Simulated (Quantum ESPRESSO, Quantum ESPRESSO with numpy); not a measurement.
## NaMgI3 (invented, perovskite type): Seebeck coefficient, 600 K against p-type doping, fitted and tested on a withheld row

System: NaMgI3 (invented, perovskite type), 1 Na, 1 Mg and 3 I in the cell, space group Pm-3m. Cell as run: a = 5.815, b = 5.815, c = 5.815 Å, angles 90.0, 90.0, 90.0°, 5 atoms. From the study “NaMgI3 (invented, perovskite type): band edges, effective masses and transport”.

Method: DFT PBE, scalar-relativistic, plane waves, GBRV ultrasoft pseudopotentials (Quantum ESPRESSO 7.5). Settings shared by all rows: cutoff 45 Ry. The valence top is 3-fold degenerate, so holes have several branches whose masses depend on direction. Spin–orbit coupling, left out here, would split a branch off, which lowers the hole density of states and the p-type Seebeck coefficient. Semilocal functionals usually give gaps that are too small, and light masses that are too light along with them. Spin–orbit coupling is left out, which can shift and split bands of the heavier elements. The structure was built on a prototype and is not known to exist; its stability against other structures was not tested.

Mean of the diagonal.

The table, with one value held back:

```
p-type doping (cm⁻³)  Seebeck coefficient, 600 K (μV/K)
            1.000e17                                  ?
            1.000e18                              738.4
            3.000e18                              643.7
            1.000e19                              540.0
            3.000e19                              445.4
            1.000e20                              342.0
            3.000e20                              248.3
            1.000e21                              149.0
```

**Question.** Fit the rows given and predict the Seebeck coefficient, 600 K at p-type doping = 1.000e17 cm⁻³.

**Law.** For a non-degenerate semiconductor the Seebeck coefficient moves by (k/e) ln 10 = 198 μV/K for each decade of carriers, a straight line in log10 n. Only rows with |S| over 200 μV/K (a picked bound, near the onset of degeneracy) and past any maximum of |S| are used. In symbols, S = c0 + c1 log10 n, with Seebeck coefficient, 600 K in μV/K.

**Fit.** Least squares on 6 rows: the means are 19.2385 for log10 n and 492.967 for the value; the sums about the means are Sxx = 4.34129 and Sxy = -859.296. So c1 = Sxy/Sxx = -197.935 and c0 = 492.967 − c1 × 19.2385 = 4300.95.

```csv
p-type doping (cm⁻³),log10 n,computed,fit,computed − fit
1.000e18,18,738.4,738.12,0.28
3.000e18,18.477,643.7,643.71,-0.01
1.000e19,19,540.0,540.18,-0.18
3.000e19,19.477,445.4,445.77,-0.37
1.000e20,20,342.0,342.25,-0.25
3.000e20,20.477,248.3,247.84,0.46
```

The slope is -198 μV/K a decade, 100 % of the non-degenerate 198.

**Prediction.** At p-type doping = 1.000e17 cm⁻³, log10 n = 17, so the law predicts 936.05 μV/K. The computed value is 936.0 μV/K, within one unit of its last digit of the prediction. The row lies beyond the fitted rows, so this is an extrapolation. The miss is of the size of the rounding of the printed values.

Wall times in the study that this comes from, which may hold more runs than are used here (Quantum ESPRESSO's pw.x, PBE, NaMgI3, 5 atoms, cutoff 45 Ry), all on 4 MPI ranks of Intel Xeon Platinum 8488C (Sapphire Rapids), shared host:

| run | k-mesh | dense mesh | runs | wall time |
| --- | --- | --- | --- | --- |
| SCF | 4×4×4 | – | 2 | 16 to 28 s each |
| cell relaxation | 4×4×4 | – | 1 | 2.1 min |
| states at fixed density | 10×10×10 | 10×10×10 | 1 | 44 s |
| bands at fixed density | – | – | 2 | 38 s to 2 min each |

Each time is that of one step. Some steps read the files of earlier runs, which need not all be listed here.

[Launcher and loader lines and one remark on files are left out of these logs.]

[Logs are printed without paths, hosts, clocks, repeated set-up lines and the standing remarks that a program may print on its own settings, such as how far it seeks lower states.]

[Hosts, paths, dates, database ids (printed as entryN), source tags and the programs' standing remarks are cut or masked in the printed files.]
